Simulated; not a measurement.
# H-type VSe2 bilayer (3R stacking) in a perpendicular field

Aim: how the H-type VSe2 bilayer (3R stacking) screens a field along its normal, and what the field does to its bands. A positive field points along +c.

Calculated with an electronic-structure code; plane-wave DFT, PBE-D3(BJ), built-in PAW.

In doubt: warnings of the run leave room for a lower electronic state, so energies may not be the lowest and differences between runs may mislead.

## (1) Set-up

The cell holds 6 atoms: 4 Se and 2 V. Cell: a = 3.330 Å, b = 3.330 Å, c = 51.184 Å, α = 90.0°, β = 90.0°, γ = 120.0°. Regions: layer 1: 2H-VSe2, 3 atoms (2 Se and 1 V); layer 2: 2H-VSe2, 3 atoms (2 Se and 1 V). Vacuum lies along c.

## (2) Relaxing the slab

The starting cell is a guess, so the in-plane lattice and the atoms are relaxed first, with the slab cut off from its images along the normal.

Input file input.yaml:

```yaml
crystal:
  lattice:
    - [3.33, 0.0, 0.0]
    - [-1.665, 2.8838645946, 0.0]
    - [0.0, 0.0, 51.183533776]
  atoms:
    - { symbol: Se, position: [0.3333333333, 0.6666666667, 0.4014963111] }
    - { symbol: V, position: [0.0, 0.0, 0.4356065671], spin: 1.0 }
    - { symbol: Se, position: [0.3333333333, 0.6666666667, 0.4697168233] }
    - { symbol: Se, position: [0.6666666667, 0.3333333333, 0.5302831767] }
    - { symbol: V, position: [0.3333333333, 0.6666666667, 0.5643934329], spin: -1.0 }
    - { symbol: Se, position: [0.6666666667, 0.3333333333, 0.5985036889] }
  periodic: [true, true, false]
magnetization:
  spin_polarized: true
kpoints:
  mp_grid: { grid: [12, 12, 1] }
hamiltonian:
  xc: pbe
  dispersion: d3bj
scf:
  occupations: { method: fermi_dirac, width: 0.05 }
  convergence: { dr2_threshold: 1.0e-09 }
relax:
  f_tol: 0.004
  max_steps: 90
  cell: {}
output:
  write_potential: true
  write_density: true
  volumetric_format: npy
```

Started as:

```bash
$ dft run input.yaml --threads 4 --pin off --max-ram 12288MiB --backend cpu --events-out ev --progress --plain --runs-dir out
```

Numbers of over 12 decimals in the logs are rounded to 6 here.

The log of the run:

```text
Warning: relax.cell: scf.convergence.dr2_threshold = 1e-9 eV is looser than the 1.48754800004e-10 eV advised for a relaxation that steers and ends on the stress (1e-10 eV for each atom of the cell: 6, times the square of relax.cell.stress_2d_tol = 0.05 N/m over 20.1 Å (the atoms' height at the walk's start and 5 Å past either face), 2.490e-2 GPa, over a crystal's default 0.05). What an SCF threshold leaves in a stress goes as its square root, and in the free energy as the threshold itself, and one threshold admits the most on a small cell: [figures from the program's tests cut] Set scf.convergence.dr2_threshold to 1.48754800004e-10 eV or tighter. [rest of the remark cut]
Engine: dft, aarch64-unknown-linux-gnu
Pseudopotentials: kind: paw
Pseudopotential: Se, paw, valence charge 16, recommended cutoff 420 eV (normal), Se.paw
Pseudopotential: V, paw, valence charge 13, recommended cutoff 420 eV (normal), V.paw
Functional definition: PBE
  parameter kappa = 0.804
  parameter beta = 0.066725
  exchange = pbe_x(kappa = kappa, mu = beta*pi^2/3)
  correlation = pbe_c(beta = beta)
Crystal: 6 atoms, lattice volume = 491.529 Å³
Basis set: ecut = 420 eV, 9723 PW (Γ), exchange–correlation on 48×48×720 points (8 copies of the dense FFT grid, shifted against one another)
Bands: 56, of which v1, the nominal top of the filled ones, is band 45 counted from 1 (44 counted from 0)
Symmetry: 6 space group operations
Space group: P3m1 (ITA 156), of the structure as read, at distance tolerance 7.9e-5 Å
Magnetic group: BNS 156.49 (UNI 1279), of the structure as read, at distance tolerance 7.9e-5 Å
k-points: 19 of 144 (time reversal used)
Non-local potential: Se, projectors of the file, l = 0: 2, l = 1: 2, l = 2: 3, l = 3: 1
Non-local potential: V, projectors of the file, l = 0: 3, l = 1: 2, l = 2: 3, l = 3: 1
PAW form: soft (Blöchl's): semilocal exchange-correlation on the pseudo side does not see the compensation charge
PAW one-centre angular grid: Se, 590 points (default); XC on 64 Gauss nodes
PAW one-centre angular grid: V, 590 points (default); XC on 64 Gauss nodes
Initial density: superposition of atomic densities (neutral atoms: chi_scale 0, normalization atom)
Starting moments: Σ|m| = 2 μB on 2 of 6 sites
Starting magnetic order: compensated ferrimagnet; no operation exchanges its spin sublattices
Initial wavefunctions: pseudopotential atomic-orbital guess
Functional: x = pbe(κ = 0.804, μ = 0.219515), c = pbe(β = 0.066725)
SCF iter   1: F=—  HF=-27708.038121 eV  |F-HF|=—  |Δ(HF+E_count)|=         —  Δρ=1.15e-2 (↑1.15e-2 ↓1.15e-2)  dr2=2.96e0  dr2_m=4.95e-2  M=-0.002 μB ∫|m|=2.113 μB  β_m=0.30  ethr=3.10e-3  ⟨swp⟩=11.8  Hψ=10647  notcnv=0  defer=27
Mixer restart at iter 1: flushing history
preconditioner: auto → LDOS  [metal: Δε(μ)=0.007 eV  Ē_g=7.615 eV  σ=0.050 eV  W_gap=0.04  n_scr=32 (ndim 8)  ℏωp=9.8 eV  f_vac=0.729  D(μ)=2.32/eV (n_scr^D=14)]
spin=Collinear: LDOS preconditioning applied to the charge; magnetization (m = ρ↑ − ρ↓) channel mixes plain (no charge-response kernel on spin).
SCF iter   2: F=—  HF=-27707.052653 eV  |F-HF|=—  |Δ(HF+E_count)|=   9.85e-1  Δρ=6.06e-3 (↑6.02e-3 ↓6.06e-3)  dr2=6.15e-1  dr2_m=2.08e-2  M=-0.001 μB ∫|m|=2.202 μB  β_m=0.39  ethr=3.10e-3  ⟨swp⟩=3.0  Hψ=3791  notcnv=0  defer=76
SCF iter   3: F=—  HF=-27706.929844 eV  |F-HF|=—  |Δ(HF+E_count)|=   1.23e-1  Δρ=2.56e-3 (↑2.56e-3 ↓2.56e-3)  dr2=6.16e-2  dr2_m=7.96e-3  M=-0.001 μB ∫|m|=2.307 μB  β_m=0.55  ethr=6.83e-4  ⟨swp⟩=2.7  Hψ=3185  notcnv=0  defer=76
SCF iter   4: F=—  HF=-27707.016611 eV  |F-HF|=—  |Δ(HF+E_count)|=         —  Δρ=2.27e-3 (↑2.27e-3 ↓2.20e-3)  dr2=8.34e-3  dr2_m=2.12e-2  M=0.001 μB ∫|m|=2.665 μB  β_m=0.55  ethr=6.84e-5  ⟨swp⟩=3.0  Hψ=4143  notcnv=0  defer=76
SCF iter   5: F=—  HF=-27707.025451 eV  |F-HF|=—  |Δ(HF+E_count)|=         —  Δρ=1.62e-3 (↑1.62e-3 ↓1.59e-3)  dr2=1.40e-3  dr2_m=1.13e-2  M=0.001 μB ∫|m|=2.799 μB  β_m=0.55  ethr=9.27e-6  ⟨swp⟩=2.7  Hψ=3723  notcnv=0  defer=76
SCF iter   6: F=—  HF=-27707.025540 eV  |F-HF|=—  |Δ(HF+E_count)|=   8.89e-5  Δρ=9.23e-4 (↑9.23e-4 ↓8.99e-4)  dr2=6.09e-4  dr2_m=3.67e-3  M=0.001 μB ∫|m|=2.843 μB  β_m=0.78  ethr=1.55e-6  ⟨swp⟩=3.0  Hψ=3754  notcnv=0  defer=76
SCF iter   7: F=—  HF=-27707.026936 eV  |F-HF|=—  |Δ(HF+E_count)|=   1.40e-3  Δρ=2.74e-4 (↑2.68e-4 ↓2.74e-4)  dr2=2.00e-2  dr2_m=2.89e-5  M=0.001 μB ∫|m|=2.910 μB  β_m=0.49  ethr=6.77e-7  ⟨swp⟩=3.3  Hψ=4743  notcnv=0  defer=76  recentre
SCF iter   8: F=—  HF=-27707.025815 eV  |F-HF|=—  |Δ(HF+E_count)|=   1.12e-3  Δρ=6.17e-5 (↑6.09e-5 ↓6.17e-5)  dr2=2.25e-5  dr2_m=1.27e-5  M=0.001 μB ∫|m|=2.913 μB  β_m=0.75  ethr=6.77e-7  ⟨swp⟩=3.7  Hψ=4590  notcnv=0  defer=76
SCF iter   9: F=—  HF=-27707.025851 eV  |F-HF|=—  |Δ(HF+E_count)|=   3.59e-5  Δρ=3.19e-5 (↑3.19e-5 ↓2.44e-5)  dr2=2.22e-5  dr2_m=1.83e-6  M=0.001 μB ∫|m|=2.921 μB  β_m=0.65  ethr=2.49e-8  ⟨swp⟩=3.2  Hψ=3890  notcnv=0  defer=76
SCF iter  10: F=—  HF=-27707.025852 eV  |F-HF|=—  |Δ(HF+E_count)|=   8.17e-7  Δρ=1.07e-5 (↑1.07e-5 ↓1.01e-5)  dr2=2.19e-6  dr2_m=2.79e-7  M=0.001 μB ∫|m|=2.922 μB  β_m=0.67  ethr=2.46e-8  ⟨swp⟩=2.7  Hψ=3077  notcnv=0  defer=76
SCF iter  11: F=—  HF=-27707.025853 eV  |F-HF|=—  |Δ(HF+E_count)|=   1.01e-6  Δρ=7.75e-6 (↑7.75e-6 ↓7.03e-6)  dr2=6.33e-6  dr2_m=6.61e-8  M=0.001 μB ∫|m|=2.922 μB  β_m=0.67  ethr=2.44e-9  ⟨swp⟩=3.0  Hψ=3584  notcnv=0  defer=76
SCF iter  12: F=—  HF=-27707.025852 eV  |F-HF|=—  |Δ(HF+E_count)|=   1.96e-7  Δρ=3.25e-6 (↑3.25e-6 ↓1.64e-6)  dr2=6.11e-8  dr2_m=2.03e-8  M=0.001 μB ∫|m|=2.923 μB  β_m=0.62  ethr=2.44e-9  ⟨swp⟩=3.0  Hψ=2962  notcnv=0  defer=76
SCF iter  13: F=—  HF=-27707.025852 eV  |F-HF|=—  |Δ(HF+E_count)|=   1.43e-8  Δρ=1.11e-6 (↑7.99e-7 ↓1.11e-6)  dr2=1.92e-8  dr2_m=1.90e-9  M=0.001 μB ∫|m|=2.923 μB  β_m=0.58  ethr=6.79e-11  ⟨swp⟩=3.8  Hψ=4558  notcnv=0  defer=76
SCF iter  14: F=—  HF=-27707.025852 eV  |F-HF|=—  |Δ(HF+E_count)|=   2.68e-8  Δρ=3.42e-7 (↑3.42e-7 ↓3.37e-7)  dr2=1.28e-9  dr2_m=3.50e-10  M=0.001 μB ∫|m|=2.923 μB  β_m=0.64  ethr=2.14e-11  ⟨swp⟩=2.8  Hψ=3514  notcnv=0  defer=76
SCF iter  15: F=—  HF=-27707.025852 eV  |F-HF|=—  |Δ(HF+E_count)|=   1.04e-8  Δρ=1.43e-7 (↑1.23e-7 ↓1.43e-7)  dr2=9.19e-10  dr2_m=3.34e-11  M=0.001 μB ∫|m|=2.923 μB  β_m=0.55  ethr=1.43e-12  ⟨swp⟩=3.2  Hψ=4268  notcnv=0  defer=76
SCF iter  16: F=—  HF=-27707.025852 eV  |F-HF|=—  |Δ(HF+E_count)|=   1.92e-9  Δρ=1.13e-7 (↑1.13e-7 ↓9.32e-8)  dr2=1.54e-9  dr2_m=1.53e-11  M=0.001 μB ∫|m|=2.923 μB  β_m=0.46  ethr=1.02e-12  ⟨swp⟩=3.0  Hψ=3111  notcnv=0  defer=76
[...]
Initial wavefunctions: pseudopotential atomic-orbital guess (no wavefunctions were taken with the density)
iter 1 solved again at ethr=7.88e-7 eV; its pass at ethr=3.10e-3 eV (dr2=7.09e-4 eV) is discarded
SCF iter   1: F=—  HF=-27707.649595 eV  |F-HF|=—  |Δ(HF+E_count)|=         —  Δρ=6.88e-6 (↑6.88e-6 ↓6.44e-6)  dr2=4.11e-7  dr2_m=1.17e-8  M=0.004 μB ∫|m|=2.364 μB  β_m=0.65  ethr=7.88e-7  ⟨swp⟩=5.9  Hψ=18027  notcnv=0
eigensolver tolerance schedule: the retry pair's looser diagonalisation over-reported the residual by 1725.66 of it (diagonalisation noise at 0.78 of the residual, at the tolerance the schedule requests for it); recorded, not acted on — ethr = c·dr2/N_el stays at c = 1.0e-1
preconditioner: auto → LDOS  [metal: Δε(μ)=0.016 eV  Ē_g=7.770 eV  σ=0.050 eV  W_gap=0.08  n_scr=26 (ndim 8)  ℏωp=9.9 eV  f_vac=0.746  D(μ)=1.70/eV (n_scr^D=12)]
spin=Collinear: LDOS preconditioning applied to the charge; magnetization (m = ρ↑ − ρ↓) channel mixes plain (no charge-response kernel on spin).
SCF iter   2: F=—  HF=-27707.649510 eV  |F-HF|=—  |Δ(HF+E_count)|=   8.49e-5  Δρ=3.75e-6 (↑3.28e-6 ↓3.75e-6)  dr2=1.62e-7  dr2_m=4.08e-9  M=0.004 μB ∫|m|=2.364 μB  β_m=0.46  ethr=4.56e-10  ⟨swp⟩=5.2  Hψ=6154  notcnv=0
SCF iter   3: F=—  HF=-27707.649510 eV  |F-HF|=—  |Δ(HF+E_count)|=   5.03e-9  Δρ=1.87e-6 (↑1.72e-6 ↓1.87e-6)  dr2=2.45e-8  dr2_m=3.73e-10  M=0.004 μB ∫|m|=2.364 μB  β_m=0.53  ethr=1.80e-10  ⟨swp⟩=3.3  Hψ=4291  notcnv=0
SCF iter   4: F=—  HF=-27707.649510 eV  |F-HF|=—  |Δ(HF+E_count)|=   5.63e-8  Δρ=7.91e-7 (↑7.24e-7 ↓7.91e-7)  dr2=9.71e-9  dr2_m=1.71e-10  M=0.004 μB ∫|m|=2.364 μB  β_m=0.51  ethr=2.72e-11  ⟨swp⟩=3.2  Hψ=4658  notcnv=0
SCF iter   5: F=—  HF=-27707.649510 eV  |F-HF|=—  |Δ(HF+E_count)|=   2.70e-8  Δρ=3.31e-7 (↑3.18e-7 ↓3.31e-7)  dr2=8.06e-10  dr2_m=8.38e-11  M=0.004 μB ∫|m|=2.364 μB  β_m=0.63  ethr=1.08e-11  ⟨swp⟩=2.5  Hψ=2642  notcnv=0
SCF iter   6: F=—  HF=-27707.649510 eV  |F-HF|=—  |Δ(HF+E_count)|=   2.31e-8  Δρ=1.45e-7 (↑1.40e-7 ↓1.45e-7)  dr2=3.70e-10  dr2_m=3.93e-11  M=0.004 μB ∫|m|=2.364 μB  β_m=0.63  ethr=1.00e-12  ⟨swp⟩=4.2  Hψ=5359  notcnv=0
SCF iter   7: F=-27707.649510 eV  HF=-27707.649510 eV  |F-HF|=1.05e-9  |Δ(HF+E_count)|=   6.57e-9  Δρ=5.89e-8 (↑4.16e-8 ↓5.89e-8)  dr2=8.26e-11  dr2_m=1.69e-12  M=0.004 μB ∫|m|=2.364 μB  ethr=1.00e-12  ⟨swp⟩=11.9  Hψ=14286  notcnv=0
SCF 8 converged in 7 iterations: F = -27707.649510 eV  dr2 = 8.26e-11
relax step   8: F+E_penalty+E_count = -27707.64950972 eV  Δ(F+E_penalty+E_count) = +4.367e-4 eV  max|allowed force component| = 4.846e-4 eV/Å  Δτ_max = 0.0000 Å  P = -0.007 N/m  Ω = 480.582 Å³  fix = [c, alpha, beta]  reactions: c -0.000 N/m  stress off target by 6.61e-3 N/m on what of the cell is left free  SCF on the basis re-selected at this cell (its energy is not comparable with the rows above)  (7 SCF iters)
basis re-selected at this cell: Δ(F+E_penalty+E_count) = +4.367e-4 eV, ΔP = +0.006 N/m vs the last step (what re-selecting the basis moved, of the pressure what is left beyond the Pulay correction that the steps carried, after the strain that the cell walked since its last selection, with what the two solves' SCF thresholds leave and, on support functions, any second-order correction that the steps lacked; it is no m [...]
WARN: The output density's exchange-correlation potential varies sharply where the density is thin. Do not read a vacuum level from v_tot or v_xc, or from such a field of the output density. On a cell that repeats whose density bears no net charge and no dipole along the vacuum's axis use v_es (v_loc + v_h of the components); under efield.dipole_correction with no amplitude use v_es + v_field, which holds any externa [...]
WARN: an SCF from ferromagnetic starting moments (0.00, -1.00, 0.00, 0.00, -1.00, 0.00 Bohr magnetons, atom by atom) was not made, by what the run has read of turns of its moments that order reads lower: the deck asks for what bars it, or types moments that do (magnetization.spin_polarized, in the input reference, names some of the keys), or the run goes by scf.lower_state_search: light, the default, which as a rule tries one only behind a close that has lost an order of both signs, or on which an open d or half-filled 4f shell of a PAW file has lost a moment that was set nearer to Hund's than to what is left; [rest of the remark cut]
SCF converged after 7 iterations
Magnetization: 0.0040 μB (45.0020 up, 44.9980 down)
Absolute magnetization: 2.3545 μB (∫|ρ↑−ρ↓|, with the PAW one-centre terms)
Spin contamination: 0.9440 ħ² per cell (⟨S²⟩ above its minimum at these occupations)
Per-site moments (μB) at R_I (Å): [(-0.043960, 1.026920), (0.840349, 1.022041), (-0.036489, 1.022041), (0.039322, 1.023213), (-0.835350, 1.023213), (0.041138, 1.025647)]
Free energy (F): -27707.649510 eV
Harris-Foulkes:  -27707.649510 eV  (|F-HF|=1.05e-9)
Internal energy: -27707.635408 eV  (E = F + TS)
E sigma→0 (E₀):  -27707.642459 eV
Entropy (-TS):   -0.014102 eV (-2.350 meV/atom)
Fermi energy:    -5.416068 eV
--- Per-component energies (eV) ---
  E_band       = -3261.170937
  E_kinetic    = 1149.441134
  E_local      = -705240.694866  (includes V_loc(G=0)·N_el)
  E_nonlocal   = -2473.362282
  E_hartree    = 351774.723964
  E_xc         = -679.571816
  E_vxc        = -725.885714  (∫ρ·V_xc dr)
  E_paw        = -9870.972121  (= ΣΔE_a)
  E_vpaw       = 479.884389  (= ΣTr[D̂ρ^β])
  E_aug_tail   = -0.001797  (compensation charges beyond the density's cutoff)
  E_ewald      = 337635.125584
  E_disp       = -2.323207  (pairwise vdW)
  E_smearing   = -0.014102  (= −TS)
  E_closure    = 0.000000  (closes the sum)
  Σ components = -27707.649510   (vs F -27707.649510, Δ=0.00e0)
--- Forces (eV/Å), atoms counted from 1 ---
  atom   1  Se     0.00000000    -0.00000000     0.00020759
  atom   2  V      0.00000000     0.00000000     0.00042805
  atom   3  Se     0.00000000    -0.00000000     0.00032139
  atom   4  Se     0.00000000    -0.00000000    -0.00048429
  atom   5  V      0.00000000     0.00000000    -0.00032530
  atom   6  Se     0.00000000    -0.00000000    -0.00014585
  max |Σ_I F_I| component: 1.60e-6 eV/Å
--- 2D stress c σ (N/m, compression-positive) ---
       -0.006609       0.000000      -0.000000
        0.000000      -0.006609      -0.000000
       -0.000000      -0.000000      -0.000000
  P = ½ c Tr σ = -0.0066 N/m
--- Band table (eV; the first three rows and the last of 38) ---
  k-point 0 ↑: bands = [... 41 lower, -6.1808, -5.8777, -5.8777, -5.4078, -4.3934, -2.7394, -2.7394, -2.6268, ... 7 higher]
  k-point 1 ↑: bands = [... 41 lower, -6.1156, -6.0173, -5.9391, -5.4356, -4.4935, -3.0378, -3.0004, -2.8434, ... 7 higher]
  k-point 2 ↑: bands = [... 41 lower, -6.4506, -6.3472, -6.0520, -5.6239, -4.7666, -3.6478, -3.4312, -3.1997, ... 7 higher]
  k-point 18 ↓: bands = [... 41 lower, -8.2806, -6.9732, -6.7542, -5.4637, -4.6899, -4.5973, -3.5956, -3.5584, ... 7 higher]
  the weakly bound empty levels are not read free of the cell's end (no_gap_told)
--- Relaxed structure (7 steps of the walk, 6 accepted, 1 SCFs on fresh bases) ---
  F+E_penalty+E_count = -27707.64950972 eV   max|allowed force component| = 4.846e-4 eV/Å   (the final SCF, on the basis selected at the relaxed cell)
  cell:  # Å, volume = 480.5815 Å³
    - [3.292707, 0, 0]
    - [-1.646353, 2.851568, 0]
    - [0, 0, 51.183533776]
  atoms:
    - { symbol: Se, position: [0.333333, 0.666667, 0.408490] }
    - { symbol: V, position: [-1.1187085689565622e-17, -3.392348130790114e-17, 0.439894] }
    - { symbol: Se, position: [0.333333, 0.666667, 0.470939] }
    - { symbol: Se, position: [0.666667, 0.333333, 0.529034] }
    - { symbol: V, position: [0.333333, 0.666667, 0.560166] }
    - { symbol: Se, position: [0.666667, 0.333333, 0.591476] }
```

Wall time 4.7 min (4 threads of Arm Neoverse V1, shared host); peak memory 1.4 GiB; 18 min of CPU time.

The steps of the relaxation:

| step | energy less that of the first step (eV) | largest force component (eV/Å) | volume (Å³) |
| --- | --- | --- | --- |
| 1 | 0.0000 | 1.7711 | 491.53 |
| 2 | -0.5299 | 0.6560 | 489.45 |
| 3 | -0.6176 | 0.1147 | 481.71 |
| 4 | -0.6115 | 0.1768 | 480.12 |
| 5 | -0.6235 | 0.0891 | 480.65 |
| 6 | -0.6241 | 0.0047 | 480.46 |
| 7 | -0.6241 | 0.0004 | 480.58 |
| 8* | -0.6237 | 0.0005 | 480.58 |

Relaxation steps marked * repeat the geometry before them on a plane-wave basis chosen anew for their cell, so energy and pressure can jump there. Relaxation step 4 was tried and not accepted.

The run keeps the 6 symmetry operations that it works with, so distortions that break them were not tested.

| cell as run | before | after | change |
| --- | --- | --- | --- |
| a (Å) | 3.330 | 3.293 | -1.1 % |
| b (Å) | 3.330 | 3.293 | -1.1 % |

The atoms that moved most (Å, along periodic axes as changes of fractional coordinates times the final cell, across vacuum about the mean position):

| atom | dx | dy | dz | length |
| --- | --- | --- | --- | --- |
| Se6 | 0.000 | 0.000 | -0.360 | 0.360 |
| Se1 | 0.000 | 0.000 | 0.358 | 0.358 |
| V2 | 0.000 | 0.000 | 0.219 | 0.219 |
| V5 | 0.000 | 0.000 | -0.216 | 0.216 |
| Se4 | 0.000 | 0.000 | -0.064 | 0.064 |
| Se3 | 0.000 | 0.000 | 0.063 | 0.063 |

The relaxed structure:

```xyz
6
Lattice="3.2927 0.0000 0.0000 -1.6464 2.8516 0.0000 0.0000 0.0000 51.1835" Properties=species:S:1:pos:R:3
Se    0.0000    1.9010   20.9080
V     0.0000    0.0000   22.5153
Se    0.0000    1.9010   24.1043
Se    1.6464    0.9505   27.0778
V     0.0000    1.9010   28.6713
Se    1.6464    0.9505   30.2739
```

Numbers from this step:

| Quantity | Value |
| --- | --- |
| energy at zero smearing | -27707.6425 eV |
| total moment | 0 μB |
| site moments | -0.04396, 0.8403, -0.03649, 0.03932, -0.8353, 0.04114 μB |

Site moment by atom:

| atom | site moment (μB) |
| --- | --- |
| Se1 | -0.044 |
| V2 | 0.840 |
| Se3 | -0.036 |
| Se4 | 0.039 |
| V5 | -0.835 |
| Se6 | 0.041 |

The lattice constant a goes from 3.330 to 3.293 Å.

(Part 1 of 4 ends here.)

[Logs are printed without paths, hosts, clocks, repeated set-up lines and the standing remarks that a program may print on its own settings, such as how far it seeks lower states.]

[Hosts, paths, dates, database ids (printed as entryN), source tags and the programs' standing remarks are cut or masked in the printed files.]

[Maps of the electrostatic potential energy from the program leave out the sawtooth potential of an applied field or a dipole correction, so their vacuum need not be flat; planar profiles and work functions include it.]
